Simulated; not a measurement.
**Rh(111) / 6.0 Å vacuum / Pt(111): current against voltage**

How does Rh(111) / 6.0 Å vacuum / Pt(111) conduct as the bias rises, and where does the voltage fall?

Main program and level: unnamed code; plane-wave DFT, PBEsol, PAW files; density and current solved under bias between two reservoirs (Landauer), atoms on ideal sites; PAW set soft_1.

## (1) The starting structure

The cell holds 23 atoms: 12 Rh and 11 Pt. Its edges and angles: a = 2.689 Å, b = 2.689 Å, c = 68.231 Å, α = 90.0°, β = 90.0°, γ = 120.0°. It derives from Rh and Pt. Regions: left lead, 12 atoms (12 Rh); right lead, 11 atoms (11 Pt). Vacuum lies along c.

## (2) Current against voltage

The density is solved on a 8×8 mesh with one point along the slab's normal, since vacuum closes the cell; the transmission takes a finer 18×18 mesh, because tunnelling weighs small parts of the zone. The current is taken at 300 K, and the energy step of 0.036 eV resolves that Fermi function; the density is filled with the wider smearing of 0.1 eV, which the coarser mesh needs. The outer part of each lead acts as a reservoir. Both signs of the bias are run because the two electrodes differ.

The input, input.yaml:

```yaml
crystal:
  lattice:
    - [2.6891977995, 0.0, 0.0]
    - [-1.3445988998, 2.3289136102, 0.0]
    - [0.0, 0.0, 68.2309177515]
  atoms:
    - { symbol: Rh, position: [0.0, 0.0, 0.1025927868] }
    - { symbol: Rh, position: [0.3333333333, 0.6666666667, 0.1347735178] }
    - { symbol: Rh, position: [0.6666666667, 0.3333333333, 0.1669542488] }
    - { symbol: Rh, position: [0.0, 0.0, 0.1991349798] }
    - { symbol: Rh, position: [0.3333333333, 0.6666666667, 0.2313157108] }
    - { symbol: Rh, position: [0.6666666667, 0.3333333333, 0.2634964417] }
    - { symbol: Rh, position: [0.0, 0.0, 0.2956771727] }
    - { symbol: Rh, position: [0.3333333333, 0.6666666667, 0.3278579037] }
    - { symbol: Rh, position: [0.6666666667, 0.3333333333, 0.3600386347] }
    - { symbol: Rh, position: [0.0, 0.0, 0.3922193657] }
    - { symbol: Rh, position: [0.3333333333, 0.6666666667, 0.4244000966] }
    - { symbol: Rh, position: [0.6666666667, 0.3333333333, 0.4565808276] }
    - { symbol: Pt, position: [0.3333333333, 0.6666666667, 0.544517502] }
    - { symbol: Pt, position: [0.6666666667, 0.3333333333, 0.5798064732] }
    - { symbol: Pt, position: [0.0, 0.0, 0.6150954443] }
    - { symbol: Pt, position: [0.3333333333, 0.6666666667, 0.6503844154] }
    - { symbol: Pt, position: [0.6666666667, 0.3333333333, 0.6856733865] }
    - { symbol: Pt, position: [0.0, 0.0, 0.7209623576] }
    - { symbol: Pt, position: [0.3333333333, 0.6666666667, 0.7562513287] }
    - { symbol: Pt, position: [0.6666666667, 0.3333333333, 0.7915402998] }
    - { symbol: Pt, position: [0.0, 0.0, 0.8268292709] }
    - { symbol: Pt, position: [0.3333333333, 0.6666666667, 0.8621182421] }
    - { symbol: Pt, position: [0.6666666667, 0.3333333333, 0.8974072132] }
kpoints:
  mp_grid: { grid: [8, 8, 1] }
hamiltonian:
  xc: pbesol
  pseudopotentials: { kind: paw, paw: { folder: soft_1 }, xc_functional: pbe }
scf:
  occupations: { method: fermi_dirac, width: 0.1 }
  max_iter: 80
output:
  current_voltage:
    leads: [[5, 6], [16, 17]]
    bias: [0.8, -0.8, 1.6, -1.6]
    kmesh: [18, 18]
    de: 0.036
    electrode_ends: [11, 12]
  write_potential: true
  write_density: true
  volumetric_format: npy
  elf: true
```

Run with:

```bash
$ dft run input.yaml --threads 4 --pin off --max-ram 15360MiB --backend cpu --events-out ev --progress --plain --runs-dir out
```

Numbers of over 12 decimals in the logs are rounded to 6 here.

The log of the run:

```text
Engine: dft, aarch64-unknown-linux-gnu
Pseudopotentials: kind: paw
Pseudopotential: Rh, paw, valence charge 17, recommended cutoff 420 eV (normal), soft_1/Rh.paw
Pseudopotential: Pt, paw, valence charge 18, recommended cutoff 420 eV (normal), soft_1/Pt.paw
Functional definition: PBEsol
  exchange = pbesol_x
  correlation = pbesol_c
Crystal: 23 atoms, lattice volume = 427.324 Å³
Basis set: ecut = 420 eV, 8467 PW (Γ)
Bands: 242, of which v1, the nominal top of the filled ones, is band 201 counted from 1 (200 counted from 0)
Symmetry: 6 space group operations
Space group: P3m1 (ITA 156), of the structure as read, at distance tolerance 7.5e-5 Å
k-points: 10 of 64 (time reversal used)
Non-local potential: Rh, projectors of the file, l = 0: 3, l = 1: 2, l = 2: 2, l = 3: 1
Non-local potential: Pt, projectors of the file, l = 0: 3, l = 1: 2, l = 2: 2, l = 3: 1
PAW form: soft (Blöchl's): semilocal exchange-correlation on the pseudo side does not see the compensation charge
PAW frozen core: Rh, regenerated for the run's functional, and the local potential with it (the file was generated under x = pbe(κ = 0.804, μ = 0.219515), c = pbe(β = 0.066725))
PAW frozen core: Pt, regenerated for the run's functional, and the local potential with it (the file was generated under x = pbe(κ = 0.804, μ = 0.219515), c = pbe(β = 0.066725))
PAW one-centre angular grid: Rh, 590 points (default); XC on 64 Gauss nodes
PAW one-centre angular grid: Pt, 590 points (default); XC on 64 Gauss nodes
Initial wavefunctions: pseudopotential atomic-orbital guess
Functional: x = pbesol(κ = 0.804, μ = 0.123457), c = pbesol(β = 0.046)
SCF iter   1: F=—  HF=-212318.433606 eV  |F-HF|=—  |Δ(HF+E_count)|=         —  Δρ=1.23e-1  dr2=1.18e4  ethr=3.10e-3  ⟨swp⟩=6.5  Hψ=8780  notcnv=0  defer=59
preconditioner: auto → LDOS  [metal: Δε(μ)=0.009 eV  Ē_g=7.243 eV  σ=0.100 eV  W_gap=0.02  n_scr=76 (ndim 8)  ℏωp=26.5 eV  f_vac=0.205  D(μ)=35.60/eV (n_scr^D=450)  β→1.0]
SCF iter   2: F=—  HF=-212316.270941 eV  |F-HF|=—  |Δ(HF+E_count)|=    2.16e0  Δρ=1.06e-1  dr2=1.23e3  ethr=3.10e-3  ⟨swp⟩=3.0  Hψ=6271  notcnv=0  defer=131
SCF iter   3: F=—  HF=-212301.266593 eV  |F-HF|=—  |Δ(HF+E_count)|=    1.50e1  Δρ=6.92e-3  dr2=5.68e-1  ethr=3.10e-3  ⟨swp⟩=2.7  Hψ=4980  notcnv=0  defer=156
SCF iter   4: F=—  HF=-212301.198672 eV  |F-HF|=—  |Δ(HF+E_count)|=   6.79e-2  Δρ=2.83e-3  dr2=3.02e-1  ethr=1.41e-4  ⟨swp⟩=3.0  Hψ=4347  notcnv=0  defer=151
SCF iter   5: F=—  HF=-212301.185751 eV  |F-HF|=—  |Δ(HF+E_count)|=   1.29e-2  Δρ=1.34e-3  dr2=1.18e-1  ethr=7.52e-5  ⟨swp⟩=2.0  Hψ=3017  notcnv=0  defer=151
SCF iter   6: F=—  HF=-212301.185706 eV  |F-HF|=—  |Δ(HF+E_count)|=   4.48e-5  Δρ=5.24e-4  dr2=1.69e-2  ethr=2.93e-5  ⟨swp⟩=1.1  Hψ=2309  notcnv=0  defer=151
SCF iter   7: F=—  HF=-212301.185886 eV  |F-HF|=—  |Δ(HF+E_count)|=   1.80e-4  Δρ=2.14e-4  dr2=9.10e-4  ethr=4.21e-6  ⟨swp⟩=1.9  Hψ=2649  notcnv=0  defer=151
SCF iter   8: F=—  HF=-212301.185861 eV  |F-HF|=—  |Δ(HF+E_count)|=   2.45e-5  Δρ=7.71e-5  dr2=2.89e-4  ethr=2.26e-7  ⟨swp⟩=2.0  Hψ=3460  notcnv=0  defer=151
SCF iter   9: F=—  HF=-212301.185816 eV  |F-HF|=—  |Δ(HF+E_count)|=   4.53e-5  Δρ=3.19e-5  dr2=2.31e-5  ethr=7.18e-8  ⟨swp⟩=1.4  Hψ=2403  notcnv=0  defer=151
SCF iter  10: F=—  HF=-212301.186412 eV  |F-HF|=—  |Δ(HF+E_count)|=   5.96e-4  Δρ=1.22e-5  dr2=2.35e-6  ethr=5.75e-9  ⟨swp⟩=2.0  Hψ=3499  notcnv=0  defer=151
SCF iter  11: F=—  HF=-212301.186412 eV  |F-HF|=—  |Δ(HF+E_count)|=   1.14e-7  Δρ=4.05e-6  dr2=4.54e-7  ethr=5.85e-10  ⟨swp⟩=2.0  Hψ=3161  notcnv=0  defer=151
SCF iter  12: F=-212301.186412 eV  HF=-212301.186412 eV  |F-HF|=6.57e-8  |Δ(HF+E_count)|=   2.62e-9  Δρ=2.50e-6  dr2=7.22e-8  ethr=2.49e-11  ⟨swp⟩=12.3  Hψ=8020  notcnv=0
SCF 1 converged in 12 iterations: F = -212301.186412 eV  dr2 = 7.22e-8
  greatest PAW one-centre occupation: 1.000 electrons in one spin orbital (limit 2), on the Pt atom at site 14 (counted from 0), in its partial waves of l = 0
bias +0 V, iteration  1: dr2 1.49e-1 eV, mean Fermi level 16.3320 eV
bias +0 V, iteration  2: dr2 3.50e-3 eV, mean Fermi level 16.3318 eV
bias +0 V, iteration  3: dr2 1.50e-3 eV, mean Fermi level 16.3325 eV
bias +0 V, iteration  4: dr2 1.95e-4 eV, mean Fermi level 16.3331 eV
bias +0 V, iteration  5: dr2 5.51e-5 eV, mean Fermi level 16.3333 eV
bias +0 V, iteration  6: dr2 9.12e-6 eV, mean Fermi level 16.3334 eV
bias +0 V, iteration  7: dr2 2.36e-7 eV, mean Fermi level 16.3335 eV
bias +0 V, iteration  8: dr2 9.73e-8 eV, mean Fermi level 16.3335 eV
bias +0.8 V, iteration  1: dr2 7.06e3 eV, mean Fermi level 16.3264 eV
bias +0.8 V, iteration  2: dr2 7.58e2 eV, mean Fermi level 16.3527 eV
bias +0.8 V, iteration  3: dr2 4.59e1 eV, mean Fermi level 16.3155 eV
bias +0.8 V, iteration  4: dr2 2.50e-1 eV, mean Fermi level 16.3298 eV
bias +0.8 V, iteration  5: dr2 2.04e-2 eV, mean Fermi level 16.3313 eV
bias +0.8 V, iteration  6: dr2 1.97e-4 eV, mean Fermi level 16.3319 eV
bias +0.8 V, iteration  7: dr2 4.68e-5 eV, mean Fermi level 16.3321 eV
bias +0.8 V, iteration  8: dr2 1.96e-5 eV, mean Fermi level 16.3321 eV
bias +0.8 V, iteration  9: dr2 1.11e-6 eV, mean Fermi level 16.3321 eV
bias +0.8 V, iteration 10: dr2 2.38e-7 eV, mean Fermi level 16.3321 eV
bias +0.8 V, iteration 11: dr2 1.66e-8 eV, mean Fermi level 16.3321 eV
bias -0.8 V, iteration  1: dr2 6.60e-3 eV, mean Fermi level 16.3350 eV
bias -0.8 V, iteration  2: dr2 1.23e-3 eV, mean Fermi level 16.3352 eV
bias -0.8 V, iteration  3: dr2 1.64e-5 eV, mean Fermi level 16.3355 eV
bias -0.8 V, iteration  4: dr2 2.09e-5 eV, mean Fermi level 16.3354 eV
bias -0.8 V, iteration  5: dr2 1.79e-6 eV, mean Fermi level 16.3354 eV
[...]
bias -1.6 V, iteration  1: dr2 6.20e-3 eV, mean Fermi level 16.3363 eV
bias -1.6 V, iteration  2: dr2 3.27e-3 eV, mean Fermi level 16.3361 eV
bias -1.6 V, iteration  3: dr2 6.55e-4 eV, mean Fermi level 16.3362 eV
bias -1.6 V, iteration  4: dr2 4.62e-5 eV, mean Fermi level 16.3360 eV
bias -1.6 V, iteration  5: dr2 3.44e-5 eV, mean Fermi level 16.3357 eV
bias -1.6 V, iteration  6: dr2 2.35e-6 eV, mean Fermi level 16.3357 eV
bias -1.6 V, iteration  7: dr2 4.66e-7 eV, mean Fermi level 16.3357 eV
bias -1.6 V, iteration  8: dr2 6.66e-8 eV, mean Fermi level 16.3357 eV
transmission: 148 of 1480 steps passed
transmission: 296 of 1480 steps passed
[...]
transmission: 1517 of 1517 steps passed
WARN: The output density's exchange-correlation potential varies sharply where the density is thin. Do not read a vacuum level from v_tot or v_xc, or from such a field of the output density. On a cell that repeats whose density bears no net charge and no dipole along the vacuum's axis use v_es (v_loc + v_h of the components); under efield.dipole_correction with no amplitude use v_es + v_field, which holds any externa [...]
SCF converged after 12 iterations
Free energy (F): -212301.186412 eV
Harris-Foulkes:  -212301.186412 eV  (|F-HF|=6.57e-8)
Internal energy: -212299.920415 eV  (E = F + TS)
E sigma→0 (E₀):  -212300.553413 eV
Entropy (-TS):   -1.265997 eV (-55.043 meV/atom)
Fermi energy:    16.330522 eV
--- Per-component energies (eV) ---
  E_band       = -5034.433780
  E_kinetic    = 13006.293509
  E_local      = -653966.798499  (includes V_loc(G=0)·N_el)
  E_nonlocal   = 5884.319096
  E_hartree    = 321522.175136
  E_xc         = -4944.227699
  E_vxc        = -6005.839700  (∫ρ·V_xc dr)
  E_paw        = -145287.618574  (= ΣΔE_a)
  E_vpaw       = -6996.737542  (= ΣTr[D̂ρ^β])
  E_aug_tail   = 0.013665  (compensation charges beyond the density's cutoff)
  E_ewald      = 251479.451202
  E_core_change = 6.471750  (= ΣΔE_core)
  E_smearing   = -1.265997  (= −TS)
  E_closure    = -0.000000  (closes the sum)
  Σ components = -212301.186412   (vs F -212301.186412, Δ=0.00e0)
--- Band table (eV; the first three rows and the last of 10) ---
  k-point 0: bands = [... 197 lower, 15.3174, 15.3879, 15.3879, 15.4688, 15.4688, 15.5585, 15.5585, 15.6127, ... 37 higher]
  k-point 1: bands = [... 197 lower, 15.1704, 15.2140, 15.2270, 15.3339, 15.3692, 15.4310, 15.4383, 15.5029, ... 37 higher]
  k-point 2: bands = [... 197 lower, 15.2172, 15.3543, 15.3853, 15.4040, 15.4911, 15.5988, 15.6208, 15.7574, ... 37 higher]
  k-point 9: bands = [... 197 lower, 16.2943, 16.3748, 16.4806, 16.5341, 16.6586, 16.6699, 16.7648, 16.8039, ... 37 higher]
--- Current–voltage curve ---
  leads      : [5, 6] from 7.00 to 31.15 and [16, 17] from 37.15 to 61.23 Å, reservoirs outside 22.37 and 45.91
  electrodes : end at 31.15 and 37.15 Å
  density    : 257 bands, filled at a thermal energy of 1.000e-1 eV; current at 300 K
  bias (V)   current (A)   every other point   every other energy   edges, levels   drop (V)   electrons moved   misfit (meV)   iterations
        +0      0.0000e0            0.0000e0             0.0000e0        0.0000e0     +0.000            0.00e0           28.8   8
      +0.8     3.0861e-7           2.6254e-7            3.0736e-7      1.2501e-10     +0.799           9.05e-3           29.6   11
      -0.8    -2.7632e-7          -2.2304e-7           -2.7644e-7       2.4045e-9     -0.797          -8.52e-3           27.7   7
      +1.6     6.2693e-7           6.8174e-7            6.2727e-7      1.0061e-10     +1.597           1.82e-2           29.9   16
      -1.6    -7.4802e-7          -5.7768e-7           -7.4790e-7      7.0416e-10     -1.595          -1.76e-2           26.3   8
  At 0 V the conductance is 3.2050e-7 S, 5.1175e12 S/m².
```

Wall time 12 min (4 threads of Arm Neoverse V2, shared host); peak memory 3.1 GiB.

Numbers from this step:

```
free energy                               : -212301.1864 eV
energy at zero smearing                   : -212300.5534 eV
Fermi energy                              : 16.33 eV
conductance at 0 V                        : 5.12e12 S/m²
conductance at 0 V per cell               : 0.004137 G₀
current at 0.8 V                          : 3.09e-7 A
voltage drop at 0.8 V                     : 0.7989 V
current at -0.8 V                         : -2.76e-7 A
voltage drop at -0.8 V                    : -0.7970 V
current at 1.6 V                          : 6.27e-7 A
voltage drop at 1.6 V                     : 1.597 V
current at -1.6 V                         : -7.48e-7 A
voltage drop at -1.6 V                    : -1.595 V
cell area                                 : 6.263 Å²
I/V at the lowest positive bias, per cell : 0.004979 G₀
```

Cell area 6.263 Å². The current through one cell, I by bias:

```csv
bias (V),"current through one cell, I (μA)"
-1.60,-0.748
-0.80,-0.276
0.00,0
0.80,0.309
1.60,0.627
```

Curves for up to five of the biases; the window between the two Fermi levels is ±V/2. Table of transmission per spin, zone mean by energy, zero at the mean Fermi level; read off at these points:

```csv
energy (eV),0 V,0.8 V,-0.8 V,1.6 V,-1.6 V
-1.080,-,-,-,0.00220,0.00372
-0.972,-,-,-,0.00250,0.00275
-0.864,-,-,-,0.00263,0.00560
-0.756,-,-,-,0.00247,0.00784
-0.648,-,0.00341,0.0126,0.00303,0.00801
-0.540,-,0.00578,0.0216,0.00554,0.00480
-0.432,-,0.00469,0.00921,0.00465,0.00392
-0.324,-,0.00594,0.00538,0.00367,0.00414
-0.216,0.00706,0.00432,0.00438,0.00476,0.00954
-0.108,0.00527,0.00399,0.00447,0.00618,0.00858
0.000,0.00405,0.00388,0.00422,0.00727,0.00497
0.108,0.00404,0.00698,0.00400,0.00635,0.00473
0.216,0.00419,0.00363,0.00394,0.00519,0.00429
0.324,-,0.00383,0.00355,0.00502,0.00478
0.432,-,0.00413,0.00411,0.00562,0.00514
0.540,-,0.00443,0.00457,0.00518,0.00535
0.648,-,0.00475,0.00519,0.00451,0.00629
0.756,-,-,-,0.00457,0.00631
0.864,-,-,-,0.00541,0.00826
0.972,-,-,-,0.00472,0.00533
1.080,-,-,-,0.00493,0.00600
```

Open channels of the leads at 0 V, zone mean against energy, zero at the Fermi level:

```csv
energy (eV),channels left,channels right
-0.288,1.74,1.75
-0.252,1.69,1.69
-0.216,1.67,1.63
-0.180,1.63,1.52
-0.144,1.61,1.50
-0.108,1.65,1.40
-0.072,1.65,1.38
-0.036,1.70,1.33
0.000,1.78,1.26
0.036,1.78,1.15
0.072,1.83,1.11
0.108,1.94,1.07
0.144,1.96,0.981
0.180,1.87,0.963
0.216,1.94,0.963
0.252,1.93,0.963
0.288,1.98,1.02
```

The Hartree potential energy less that at 0 V, planar mean by z:

```csv
z (Å),0.8 V (eV),-0.8 V (eV),1.6 V (eV),-1.6 V (eV)
0.0,0.00112,-9.6e-4,0.00216,-0.0021
2.5,0.187,-0.187,0.373,-0.372
5.0,0.363,-0.361,0.727,-0.725
7.5,0.398,-0.398,0.796,-0.797
10.0,0.399,-0.398,0.797,-0.798
12.5,0.398,-0.398,0.797,-0.797
15.0,0.398,-0.398,0.797,-0.798
17.5,0.398,-0.398,0.797,-0.797
20.0,0.398,-0.396,0.795,-0.794
22.5,0.398,-0.397,0.796,-0.796
25.0,0.398,-0.397,0.795,-0.796
27.5,0.397,-0.396,0.793,-0.794
30.0,0.396,-0.394,0.791,-0.790
32.5,0.369,-0.362,0.736,-0.719
35.0,-0.206,0.187,-0.412,0.410
37.5,-0.399,0.398,-0.798,0.795
40.0,-0.401,0.402,-0.802,0.801
42.5,-0.401,0.402,-0.802,0.802
45.0,-0.400,0.401,-0.800,0.801
47.5,-0.401,0.400,-0.800,0.799
50.0,-0.401,0.401,-0.800,0.800
52.5,-0.401,0.402,-0.802,0.802
55.0,-0.402,0.402,-0.803,0.802
57.5,-0.401,0.402,-0.803,0.803
60.0,-0.401,0.402,-0.802,0.801
62.5,-0.396,0.395,-0.790,0.788
65.0,-0.238,0.239,-0.476,0.476
67.5,-0.0531,0.0534,-0.106,0.106
```

ELF in the ca plane at fractional y = 0.333, with atoms of Rh and Pt within 0.2 Å of it. It is the smooth field of the valence electrons, not physical close to the nuclei.

Ten even steps from '0' (0.00) to '9' (0.74), each cell a mean:
```
33332223323357763210000001233333333567643333
33322223333479984210000000123333333677753333
33322223333479985210000000123333333678753333
33322223333479984210000000123333333677753333
33333333333346653210000001233443333466543334
35433334542333333211000001234555432344332345
45533335542333333211000001234555432333332356
34433334432333333211000001234454332344433345
```
Columns run along c (16.0 Å, from fractional 0.38 to 0.62 of the cell), rows up along a (2.7 Å). Atoms in or near the plane, at fractional coordinates: Rh at (0.46, 0.67), Pt at (0.58, 0.67).

Valence density in the ca plane at fractional y = 0.333, with atoms of Rh and Pt within 0.2 Å of it. It is the smooth field of the valence electrons, not physical close to the nuclei.

Values in units of 1e0 e/Å³, 5 rows by 16 columns, each cell a mean:
```
0.5 0.3 0.4 0.4 2.5 4.0 0.1 0.0 0.0 0.0 0.3 0.5 0.7 5.2 1.1 0.5
0.3 0.2 0.2 0.3 5.1 8.3 0.2 0.0 0.0 0.0 0.2 0.3 1.3 9.4 2.0 0.3
0.5 0.3 0.4 0.4 2.4 3.9 0.1 0.0 0.0 0.0 0.4 0.5 0.7 5.0 1.0 0.5
1.2 0.6 1.1 0.9 0.4 0.5 0.1 0.0 0.0 0.1 0.8 1.3 0.3 0.7 0.3 1.1
1.3 0.6 1.0 0.8 0.4 0.5 0.1 0.0 0.0 0.1 0.8 1.3 0.3 0.7 0.3 1.2
```
Columns run along c (16.0 Å, from fractional 0.38 to 0.62 of the cell), rows up along a (2.7 Å). Atoms in or near the plane, at fractional coordinates: Rh at (0.46, 0.67), Pt at (0.58, 0.67).

Electrostatic potential energy in the ca plane at fractional y = 0.333, with atoms of Rh and Pt within 0.2 Å of it. With pseudopotentials it is smooth inside the atoms' cores, unlike the true potential.

Values in eV, 5 rows by 16 columns, each cell a mean:
```
 12  16  14  15 -12 -26  18  22  22  22  16  13   8 -38   3  13
 17  19  18  17 -27 -42  15  22  22  22  19  17   0 -51  -8  17
 12  16  13  14 -11 -25  18  22  22  21  15  12   8 -36   3  13
 -5   9   0   4  13  11  20  22  22  21   5  -4  16   7  16   0
 -5   9   0   4  14  11  20  22  22  21   6  -4  17   7  16  -1
```
Columns run along c (16.0 Å, from fractional 0.38 to 0.62 of the cell; values clipped at the 3rd and 97th percentile), rows up along a (2.7 Å). Atoms in or near the plane, at fractional coordinates: Rh at (0.46, 0.67), Pt at (0.58, 0.67).

The biased cycles converged, and the potential of a lead differs from one period to the next by at most 30 meV, within some hundredths of an eV as wanted.

By hand: at 1.6 V the transmission averages 0.00496 per spin between −V/2 and V/2, so I ≈ G0 T V = 7.748×10⁻⁵ S × 0.00496 × 1.6 V = 6.2e-7 A, against 6.3e-7 A from the program's sum.

## (3) Slope of the curve

This step: plane-wave DFT, PBEsol, PAW files; density and current solved under bias between two reservoirs (Landauer), differences of the sweep; PAW set soft_1.

Table of dI/dV by differences by bias:

```csv
bias (V),dI/dV by differences (G0 a cell)
-1.200,0.00761
-0.400,0.00446
0.400,0.00498
1.200,0.00514
```

Rectification, by row:

```csv
|V| (V),I(+V) / |I(-V)|
0.8,1.117
1.6,0.8381
```

## (4) What came out

- conductance at 0 V: 5.1e12 S/m²
- current density at -1.6 V: -1.19e13 A/m²
- current density at -0.8 V: -4.41e12 A/m²
- current density at 0.8 V: 4.93e12 A/m²
- current density at 1.6 V: 1.00e13 A/m²
- voltage drop at 1.6 V: 1.60 V

**Reading.** The junction passes 1.0e13 A/m² at 1.6 V and has a conductance of 5.1e12 S/m² at 0 V. With 0.0041 G0 per surface cell the junction is in the tunnelling regime. 99.8 % of the bias falls between the cuts in the two leads at 1.6 V, the rest at the reservoirs. From 0.8 to 1.6 V in size, I/V changes by a factor of 1.0 on the positive branch (near linear) and 1.4 on the negative one (superlinear). At ±1.6 V the two directions differ by 19 % (18 % on the half mesh), too little to show a rectification. On every other k-point the current differs by up to 23 % (at -1.6 V), so the mesh isn't converged. Spin-orbit coupling is left out, which matters for Pt. Pt(111) is compressed by 3.0 % in plane to fit Rh(111), at its own atomic volume.

[Logs are printed without paths, hosts, clocks, repeated set-up lines and the standing remarks that a program may print on its own settings, such as how far it seeks lower states.]

[Hosts, paths, dates, database ids (printed as entryN), source tags and the programs' standing remarks are cut or masked in the printed files.]
